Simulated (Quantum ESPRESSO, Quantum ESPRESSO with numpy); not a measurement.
# Band extrema and thermoelectric coefficients of MgI2 (invented, fluorite type), part 5 of 5

How do electrons and holes move in MgI2 (invented, fluorite type)? Find the band edges, their curvature and the transport coefficients against doping.

Quantum ESPRESSO 7.5; DFT PBE, scalar-relativistic, plane waves, GBRV ultrasoft pseudopotentials.

So far, gap on the ground-state mesh (eV): step 2 (a first look on a coarse mesh) 0.349; step 3 (relaxing the structure) 0.588. The relaxed cell has a = 7.528 Å (conventional setting).

### 7. Curvature at the band edges

Central differences along 13 directions give the curvature at each extremum. Two step lengths are used, which the caption names.

bands.in

```
&control
  verbosity = 'high'
   calculation = 'bands'
   prefix = 'x'
   outdir = './tmp'
   pseudo_dir = './pseudo'
/
&system
  nbnd = 21
   ibrav = 0
   nat = 3
   ntyp = 2
   ecutwfc = 45.0
   ecutrho = 270.0
   occupations = 'fixed'
/
&electrons
  diago_full_acc = .true.
  diago_thr_init = 1.0d-9
   conv_thr = 1.0d-12
   mixing_beta = 0.7
   electron_maxstep = 100
/
ATOMIC_SPECIES
 Mg     24.3050  Mg.upf
 I     126.9045  I.upf
CELL_PARAMETERS angstrom
     0.000000000    3.763821649    3.763821649
     3.763821649    0.000000000    3.763821649
     3.763821649    3.763821649    0.000000000
ATOMIC_POSITIONS crystal
 Mg     0.000000000   0.000000000   0.000000000
 I      0.250000000   0.250000000   0.250000000
 I      0.750000000   0.750000000   0.750000000
K_POINTS crystal
 159
   0.000000000  0.000000000  0.000000000 1
   0.000000000  0.004792247  0.004792247 1
   0.004792247  0.000000000  0.004792247 1
   0.004792247  0.004792247  0.000000000 1
   0.003388630  0.003388630  0.006777260 1
  -0.003388630  0.003388630  0.000000000 1
   0.003388630  0.006777260  0.003388630 1
  -0.003388630  0.000000000  0.003388630 1
      [... 151 more points cut here ...]
```

The run is started by

```console
> OMP_NUM_THREADS=1 mpirun -n 4 pw.x -nk 4 -in bands.in > bands.out
```

The log of the run:

```text
[banner, memory and clock lines left out]
Program PWSCF v.7.5

     Atomic positions and unit cell read from directory:
     ./tmp/x.save/

     Message from routine setup:
     using ibrav=0 with symmetry is DISCOURAGED, use correct ibrav instead

     G-vector sticks info

     bravais-lattice index     =            0
     lattice parameter (alat)  =      10.0587  a.u.
     unit-cell volume          =     719.6374 (a.u.)^3
     number of atoms/cell      =            3
     number of atomic types    =            2
     number of electrons       =        24.00
     number of Kohn-Sham states=           21
     kinetic-energy cutoff     =      45.0000  Ry
     charge density cutoff     =     270.0000  Ry
     Exchange-correlation= SLA  PW   PBE  PBE
                           (   1   4   3   4   0   0   0)

     celldm(1)=  10.058724  celldm(2)=   0.000000  celldm(3)=   0.000000
     celldm(4)=   0.000000  celldm(5)=   0.000000  celldm(6)=   0.000000

     crystal axes: (cart. coord. in units of alat)
               a(1) = (   0.000000   0.707107   0.707107 )
               a(2) = (   0.707107   0.000000   0.707107 )
               a(3) = (   0.707107   0.707107   0.000000 )

     reciprocal axes: (cart. coord. in units 2 pi/alat)
               b(1) = ( -0.707107  0.707107  0.707107 )
               b(2) = (  0.707107 -0.707107  0.707107 )
               b(3) = (  0.707107  0.707107 -0.707107 )

     PseudoPot. # 1 for Mg read from file:
     ./pseudo/Mg.upf
     Pseudo is Ultrasoft, Zval = 10.0
     Using radial grid of  821 points,  7 beta functions with:
                l(1) =   0
                l(2) =   0
                l(3) =   0
                l(4) =   1
                l(5) =   1
                l(6) =   2
                l(7) =   2
     Q(r) pseudized with  8 coefficients,  rinner =    1.200   1.200   1.200
                                                       1.200   1.200

     PseudoPot. # 2 for I  read from file:
     ./pseudo/I.upf
     Pseudo is Ultrasoft + core correction, Zval =  7.0
     Using radial grid of  893 points,  6 beta functions with:
                l(1) =   0
                l(2) =   0
                l(3) =   1
                l(4) =   1
                l(5) =   2
                l(6) =   2
     Q(r) pseudized with  8 coefficients,  rinner =    1.500   1.500   1.500
                                                       1.500   1.500

     atomic species   valence    mass     pseudopotential
     Mg               10.00    24.30500     Mg( 1.00)
     I                 7.00   126.90450     I ( 1.00)

     48 Sym. Ops., with inversion, found

   Cartesian axes

     site n.     atom                  positions (alat units)
         1        Mg     tau(   1) = (   0.0000000   0.0000000   0.0000000  )
         2        I      tau(   2) = (   0.3535534   0.3535534   0.3535534  )
         3        I      tau(   3) = (   1.0606602   1.0606602   1.0606602  )

   Crystallographic axes

     site n.     atom                  positions (cryst. coord.)
         1        Mg     tau(   1) = (  0.0000000  0.0000000  0.0000000  )
         2        I      tau(   2) = (  0.2500000  0.2500000  0.2500000  )
         3        I      tau(   3) = (  0.7500000  0.7500000  0.7500000  )

     number of k points=   159
                       cart. coord. in units 2pi/alat
        k(    1) = (   0.0000000   0.0000000   0.0000000), wk =   0.0125786
        k(    2) = (   0.0067773  -0.0000000   0.0000000), wk =   0.0125786
        k(    3) = (  -0.0000000   0.0067773   0.0000000), wk =   0.0125786
        k(    4) = (   0.0000000  -0.0000000   0.0067773), wk =   0.0125786
        k(    5) = (   0.0047922   0.0047922   0.0000000), wk =   0.0125786
        k(    6) = (   0.0047922  -0.0047922   0.0000000), wk =   0.0125786
        [...]

                       cryst. coord.
        k(    1) = (   0.0000000   0.0000000   0.0000000), wk =   0.0125786
        k(    2) = (   0.0000000   0.0047922   0.0047922), wk =   0.0125786
        k(    3) = (   0.0047922   0.0000000   0.0047922), wk =   0.0125786
        k(    4) = (   0.0047922   0.0047922   0.0000000), wk =   0.0125786
        k(    5) = (   0.0033886   0.0033886   0.0067773), wk =   0.0125786
        k(    6) = (  -0.0033886   0.0033886   0.0000000), wk =   0.0125786
        [...]

     Dense  grid:    53977 G-vectors     FFT dimensions: (  54,  54,  54)

     Smooth grid:    29363 G-vectors     FFT dimensions: (  45,  45,  45)

     Dynamical RAM for                 wfc:       1.18 MB

     Dynamical RAM for     wfc (w. buffer):       1.18 MB

     Dynamical RAM for           str. fact:       1.65 MB

     Dynamical RAM for           local pot:       0.00 MB

     Dynamical RAM for          nlocal pot:       3.08 MB

     Dynamical RAM for                qrad:       3.52 MB

     Dynamical RAM for          rho,v,vnew:       6.07 MB

     Dynamical RAM for           G-vectors:       3.31 MB

     Dynamical RAM for          h,s,v(r/c):       0.08 MB

     Dynamical RAM for          <psi|beta>:       0.02 MB

     Dynamical RAM for                 psi:       2.35 MB

     Dynamical RAM for                hpsi:       2.35 MB

     Dynamical RAM for                spsi:       2.35 MB

     Dynamical RAM for      wfcinit/wfcrot:       2.36 MB

     Dynamical RAM for           addusdens:      43.24 MB

     Check: negative core charge=   -0.000002

     The potential is recalculated from file :
     ./tmp/x.save/charge-density

     Starting wfcs are   13 randomized atomic wfcs +    8 random wfcs

     Band Structure Calculation
     Davidson diagonalization with overlap

     Computing kpt #:     1  of    40 on this pool

     Computing kpt #:     2  of    40 on this pool

     Computing kpt #:     3  of    40 on this pool

     Computing kpt #:     4  of    40 on this pool

     Computing kpt #:     5  of    40 on this pool

     Computing kpt #:     6  of    40 on this pool
     c_bands:  2 eigenvalues not converged

     Computing kpt #:     7  of    40 on this pool
     c_bands:  2 eigenvalues not converged

     Computing kpt #:     8  of    40 on this pool
     c_bands:  2 eigenvalues not converged

     Computing kpt #:     9  of    40 on this pool
     c_bands:  2 eigenvalues not converged

     Computing kpt #:    10  of    40 on this pool

     Computing kpt #:    11  of    40 on this pool

     Computing kpt #:    12  of    40 on this pool

     Computing kpt #:    13  of    40 on this pool

     Computing kpt #:    14  of    40 on this pool

     Computing kpt #:    15  of    40 on this pool

     Computing kpt #:    16  of    40 on this pool

[...]
c_bands:  2 eigenvalues not converged

[...]
c_bands:  2 eigenvalues not converged

[...]
c_bands:  2 eigenvalues not converged

[...]
c_bands:  1 eigenvalues not converged

[...]
c_bands:  2 eigenvalues not converged

[...]
Computing kpt #:    33  of    40 on this pool

     Computing kpt #:    34  of    40 on this pool

     Computing kpt #:    35  of    40 on this pool

     Computing kpt #:    36  of    40 on this pool

     Computing kpt #:    37  of    40 on this pool

     Computing kpt #:    38  of    40 on this pool

     Computing kpt #:    39  of    40 on this pool

     Computing kpt #:    40  of    40 on this pool

     ethr =  1.00E-09,  avg # of iterations = 55.9

     End of band structure calculation

          k = 0.0000 0.0000 0.0000 (  3695 PWs)   bands (ev):

   -73.1980 -39.9506 -39.9506 -39.9506  -8.8039  -7.2694   1.1712   1.1712
     1.1712   3.0020   3.0020   3.0020   4.6833   7.2338   7.2338   7.2338
     9.3113   9.3113  10.6842  15.9848  15.9848

          k = 0.0068-0.0000 0.0000 (  3695 PWs)   bands (ev):

   -73.1980 -39.9506 -39.9506 -39.9506  -8.8038  -7.2695   1.1709   1.1709
     1.1717   2.9999   3.0022   3.0022   4.6849   7.2334   7.2344   7.2344
     9.3115   9.3124  10.6851  15.9793  15.9793

          k =-0.0000 0.0068 0.0000 (  3695 PWs)   bands (ev):

   -73.1980 -39.9506 -39.9506 -39.9506  -8.8038  -7.2695   1.1709   1.1709
     1.1717   2.9999   3.0022   3.0022   4.6849   7.2334   7.2344   7.2344
     9.3115   9.3124  10.6851  15.9793  15.9793

          k = 0.0000-0.0000 0.0068 (  3695 PWs)   bands (ev):

   -73.1980 -39.9506 -39.9506 -39.9506  -8.8038  -7.2695   1.1709   1.1709
     1.1717   2.9999   3.0022   3.0022   4.6849   7.2334   7.2344   7.2344
     9.3115   9.3124  10.6851  15.9793  15.9793

     [... levels at further points cut ...]
          k =-0.6680-0.0391-0.0391 (  3652 PWs)   bands (ev):

   -73.1980 -39.9506 -39.9506 -39.9506  -8.2406  -7.7467  -0.6683   0.3996
     0.4071   3.5528   3.5699   4.0548   5.2227   8.2335  10.1747  10.4503
    10.8706  11.0236  11.4446  12.7540  12.9394

     XML data file, pseudopotentials, collected wavefunctions
```

Elapsed: 60 s, on 4 MPI ranks of Arm Neoverse V1, shared host; peak memory 0.1 GiB.

Numbers from this step:

- gap: 0.5878 eV
- least direct gap at the extrema: 1.084 eV

Principal masses from central differences at 0.008 and 0.03 1/Å; none where several bands meet, where no mass tensor could be fitted or where the gap at the point is too small for a parabola; 0.04 and 0.08 1/Å away from Γ, extrapolated to zero step, since the plane-wave count jumps with k. Band extrema:

| band | point | k1 | k2 | k3 | valleys in the zone | degeneracy | E - E_VBM (eV) | direct gap there (eV) | m1 (m_e) | m2 (m_e) | m3 (m_e) | DOS mass of one valley (m_e) | conductivity mass (m_e) | non-parabolicity (1/eV) |
| --- | --- | --- | --- | --- | --- | --- | --- | --- | --- | --- | --- | --- | --- | --- |
| conduction | Γ | 0 | 0 | 0 | 1 | 1 | 0.5878 | 1.681 | 0.158 | 0.158 | 0.158 | 0.158 | 0.158 | - |
| conduction | X | 0 | 0.5 | 0.5 | 3 | 1 | 1.084 | 1.084 | 0.424 | 0.424 | 1.71 | 0.674 | 0.565 | - |
| valence | X | 0 | 0.5 | 0.5 | 3 | 1 | 0 | 1.084 | 0.245 | 2.1 | 2.1 | 1.03 | 0.596 | - |

Cartesian directions of the cell. Directional masses, by row:

| band | point | branch from the edge | offset from the edge (eV) | m along 100 (m_e) | m along 010 (m_e) | m along 001 (m_e) | m along 110 (m_e) | m along 101 (m_e) | m along 011 (m_e) | m along 111 (m_e) |
| --- | --- | --- | --- | --- | --- | --- | --- | --- | --- | --- |
| conduction | Γ | 1 | 0 | 0.158 | 0.158 | 0.158 | 0.158 | 0.158 | 0.158 | 0.158 |
| conduction | X | 1 | 0 | 1.71 | 0.424 | 0.424 | 0.679 | 0.679 | 0.424 | 0.565 |
| valence | X | 1 | 0 | 0.245 | 2.1 | 2.1 | 0.439 | 0.439 | 2.1 | 0.596 |

The band alignment (eV, zero at the valence-band maximum):

```csv
,energy (eV)
conduction Γ,0.59
conduction X,1.08
valence X,0.00
```

The refined gap is 0.588 eV, within a few meV of the value on the ground-state mesh. Spin–orbit coupling is left out, and with these heavy atoms it can move the edges and change the masses.

### 8. Transport from the interpolated bands

Boltzmann transport with one relaxation time: doping only moves the chemical potential, and τ drops out of the Seebeck and Hall coefficients.

This step: DFT PBE, scalar-relativistic, plane waves, GBRV ultrasoft pseudopotentials (Quantum ESPRESSO with numpy post-processing).

This step gave:

| Property | Result |
| --- | --- |
| hole density-of-states mass at 300 K | 2.17 m_e, all valleys |
| electron density-of-states mass at 300 K | 0.162 m_e, all valleys; rough where light |
| gap used | 0.5878 eV |

Rigid bands, constant relaxation time; rows that the mesh does not resolve are left out; x, y and z agree. Transport, by row, the first 40 of 47 rows:

```csv
T (K),"doping (cm^-3, + holes)",mu - E_VBM (eV),S x (uV/K),sigma/tau x (1/(Ω m s)),kappa_e/tau x (W/(m K s)),S² sigma/tau x (W/(m K² s)),"R_H, B along z (cm³/C)",Lorenz number (1e-8 V²/K²),conductivity mass (m_e),minority/majority carriers,mean S with tau ~ 1/DOS (uV/K)
300,-1.00e21,1.265,-39.5,5.39e19,3.92e14,8.41e10,-0.00544,2.42,0.523,4.50e-23,-9.6
300,-3.00e20,1.122,-48.6,2.18e19,1.76e14,5.14e10,-0.0199,2.69,0.388,3.80e-20,63.7
300,-1.00e20,0.9581,-29,1.04e19,7.68e13,8.75e9,-0.0609,2.46,0.271,6.40e-17,-0.9
300,-3.00e19,0.7765,-55.5,3.98e18,2.74e13,1.23e10,-0.206,2.29,0.213,2.40e-13,-26.7
300,-1.00e19,0.6804,-100.8,1.49e18,9.54e12,1.51e10,-0.624,2.13,0.189,3.00e-11,-65.1
300,-1.00e18,0.5804,-262.2,1.62e17,9.18e11,1.11e10,-6.26,1.89,0.174,1.40e-8,-211.2
300,-1.00e17,0.5162,-455.7,1.64e16,9.06e10,3.40e9,-62.6,1.85,0.172,1.70e-6,-402
300,1.00e17,0.1728,800.8,4.52e15,2.50e10,2.90e9,29.9,1.85,0.624,1.70e-6,753.6
300,1.00e18,0.1132,602.5,4.52e16,2.50e11,1.64e10,2.99,1.84,0.624,1.70e-8,556.1
300,3.00e18,0.0846,508,1.36e17,7.50e11,3.50e10,0.995,1.85,0.624,1.90e-9,461.8
300,1.00e19,0.0527,404.8,4.52e17,2.51e12,7.40e10,0.298,1.85,0.624,1.70e-10,359.3
300,3.00e19,0.0222,311.6,1.36e18,7.61e12,1.32e11,0.0992,1.87,0.622,1.70e-11,267.9
300,1.00e20,-0.0161,212.8,4.56e18,2.63e13,2.06e11,0.0295,1.92,0.618,1.20e-12,173.1
300,3.00e20,-0.0645,131.9,1.38e19,8.49e13,2.39e11,0.00964,2.06,0.614,6.00e-14,96.1
300,1.00e21,-0.1555,66.7,4.48e19,2.97e14,1.99e11,0.00265,2.21,0.628,5.30e-16,40.4
600,-1.00e21,1.252,-74,5.29e19,7.49e14,2.90e11,-0.00543,2.36,0.533,7.30e-12,6.2
600,-3.00e20,1.092,-86.6,2.12e19,3.74e14,1.59e11,-0.0204,2.94,0.398,5.40e-10,56.8
600,-1.00e20,0.9345,-71.4,9.94e18,1.66e14,5.07e10,-0.0624,2.79,0.283,3.40e-8,-1.2
600,-3.00e19,0.7598,-107.4,3.77e18,5.04e13,4.35e10,-0.209,2.23,0.224,3.30e-6,-55.9
600,-1.00e19,0.6531,-174,1.38e18,1.68e13,4.19e10,-0.629,2.02,0.204,7.80e-5,-121.2
600,-3.00e18,0.5703,-264.8,4.34e17,5.19e12,3.04e10,-2.1,2,0.195,0.0013,-209.4
600,-1.00e18,0.5078,-349.6,1.49e17,2.38e12,1.82e10,-6.17,2.66,0.192,0.013,-297.8
600,-1.00e17,0.4151,-337.3,2.97e16,4.01e12,3.37e9,-27.1,22.6,-,0.44,-441.8
600,1.00e17,0.3723,4.2,1.95e16,5.85e12,349000,-25.5,50,-,0.44,-497.3
600,1.00e18,0.2823,627.6,4.75e16,2.83e12,1.87e10,1.68,9.93,0.602,0.014,-248.4
600,3.00e18,0.226,587.2,1.35e17,2.25e12,4.67e10,0.881,2.77,0.626,0.0015,292.4
600,1.00e19,0.1633,490.3,4.48e17,5.02e12,1.08e11,0.277,1.87,0.629,1.40e-4,415.9
600,3.00e19,0.1051,396.7,1.34e18,1.44e13,2.12e11,0.0924,1.79,0.629,1.50e-5,346.7
600,1.00e20,0.0378,294.9,4.48e18,4.84e13,3.89e11,0.0275,1.8,0.63,1.20e-6,248.8
600,3.00e20,-0.0331,205.6,1.34e19,1.48e14,5.64e11,0.00897,1.85,0.633,1.00e-7,162.2
600,1.00e21,-0.1406,118.5,4.30e19,5.16e14,6.04e11,0.00245,2,0.655,3.90e-9,82.6
900,-1.00e21,1.23,-100.8,5.12e19,1.05e15,5.20e11,-0.00548,2.27,0.55,5.90e-8,26.9
900,-3.00e20,1.05,-122.5,2.03e19,5.43e14,3.04e11,-0.021,2.97,0.417,2.00e-6,37.2
900,-1.00e20,0.8897,-124.3,9.11e18,2.52e14,1.41e11,-0.0653,3.08,0.309,4.70e-5,-17
900,-3.00e19,0.7232,-165,3.41e18,8.17e13,9.30e10,-0.216,2.66,0.248,0.0014,-86.8
900,-1.00e19,0.6057,-229.2,1.27e18,3.57e13,6.66e10,-0.627,3.13,0.226,0.018,-163.2
900,-3.00e18,0.5123,-257.4,4.89e17,3.72e13,3.24e10,-1.59,8.45,-,0.17,-244.1
900,-1.00e18,0.4671,-198.4,3.18e17,4.98e13,1.25e10,-2.17,17.4,-,0.52,-286.5
900,-1.00e17,0.444,-125.3,2.69e17,5.75e13,4.22e9,-2.27,23.8,-,0.94,-307.4
900,1.00e17,0.4388,-104.1,2.60e17,5.91e13,2.82e9,-2.26,25.2,-,0.94,-311.8
```

Mean of the diagonal. Seebeck coefficient against p-type doping:

| p-type doping (cm^-3) | 300 K (μV/K) | 600 K (μV/K) | 900 K (μV/K) |
| --- | --- | --- | --- |
| 1.0e17 | 801 | 4.2 | -104 |
| 1.0e18 | 602 | 628 | 6.9 |
| 3.0e18 | 508 | 587 | 247 |
| 1.0e19 | 405 | 490 | 470 |
| 3.0e19 | 312 | 397 | 440 |
| 1.0e20 | 213 | 295 | 345 |
| 3.0e20 | 132 | 206 | 255 |
| 1.0e21 | 66.7 | 118 | 162 |

Table of density of states by energy, zero at the valence-band maximum; read off at these points:

| energy (eV) | density of states (states/eV/cell) |
| --- | --- |
| -1.50 | 2.47 |
| -1.40 | 2.52 |
| -1.30 | 2.69 |
| -1.20 | 2.62 |
| -1.10 | 3.23 |
| -1.00 | 3.28 |
| -0.90 | 3.28 |
| -0.80 | 3.41 |
| -0.70 | 3.37 |
| -0.60 | 3.01 |
| -0.52 | 3.35 |
| -0.50 | 2.88 |
| -0.40 | 1.98 |
| -0.30 | 1.37 |
| -0.20 | 1.34 |
| -0.10 | 0.759 |
| 0.00 | 0.059 |
| 0.10 | 0 |
| 0.20 | 0 |
| 0.30 | 0 |
| 0.40 | 0 |
| 0.50 | 0 |
| 0.60 | 0.00400 |
| 0.70 | 0.0170 |
| 0.80 | 0.033 |
| 0.90 | 0.033 |
| 1.00 | 0.067 |
| 1.10 | 0.244 |
| 1.20 | 0.546 |
| 1.30 | 0.81 |
| 1.40 | 1.13 |
| 1.50 | 1.27 |
| 1.60 | 1.38 |
| 1.70 | 1.44 |
| 1.80 | 1.60 |
| 1.90 | 2.14 |
| 1.94 | 2.26 |
| 2.00 | 2.12 |

The hot, lightly doped rows show conduction by both carriers. Its onset is set by the gap, which a semilocal level does not get right.

Settings: bands on 14×14×14 points, 692 star functions (5 a point), sums on 90×90×90; no shift of the gap.

The thermal density-of-states mass of electrons, 0.16 mₑ, agrees with 0.16 mₑ from the curvature and the valley count.

### 9. What came out

```yaml
gap: 0.588 eV, indirect
valence_band_maximum: X
conduction_band_minimum: Γ
electron_masses_m: 0.158, 0.158, 0.158
hole_masses_m: 0.245, 2.1, 2.1
hole_valleys: 3
seebeck_coefficient_at_300_k_n_type_1e19_cm_minus3_x_y_z: -101, -101, -101 µV/K
seebeck_coefficient_at_300_k_p_type_1e19_cm_minus3_x_y_z: 405, 405, 405 µV/K
```

**Reading.** MgI2 (invented, fluorite type) has an indirect gap of 0.59 eV at this level, from X to Γ, with conductivity masses of 0.16 mₑ (from the curvature) for electrons and 0.60 mₑ for holes. The conduction valley is nearly isotropic. At 1e20 cm⁻³ and 300 K the power factor over τ is larger for holes, by a factor of 24; equal relaxation times are assumed, which favours heavy bands. At low doping and high temperature, carriers excited across this gap cut the Seebeck coefficient and raise the Lorenz number. Between 1e17 and 1e18 cm⁻³ the Seebeck coefficient of holes falls by 198 µV/K, the (k/e) ln 10 = 198 µV/K a decade of a non-degenerate gas. Semilocal functionals usually give gaps that are too small, and light masses that are too light along with them. Spin–orbit coupling is left out, which can shift and split bands of the heavier elements. The structure was built on a prototype and is not known to exist; its stability against other structures was not tested. A zone-centre mode is imaginary: this structure is unstable and would distort. An elastic constant combination is negative: this structure is mechanically unstable.

[Launcher and loader lines and one remark on files are left out of these logs.]

[Logs are printed without paths, hosts, clocks, repeated set-up lines and the standing remarks that a program may print on its own settings, such as how far it seeks lower states.]

[Hosts, paths, dates, database ids (printed as entryN), source tags and the programs' standing remarks are cut or masked in the printed files.]
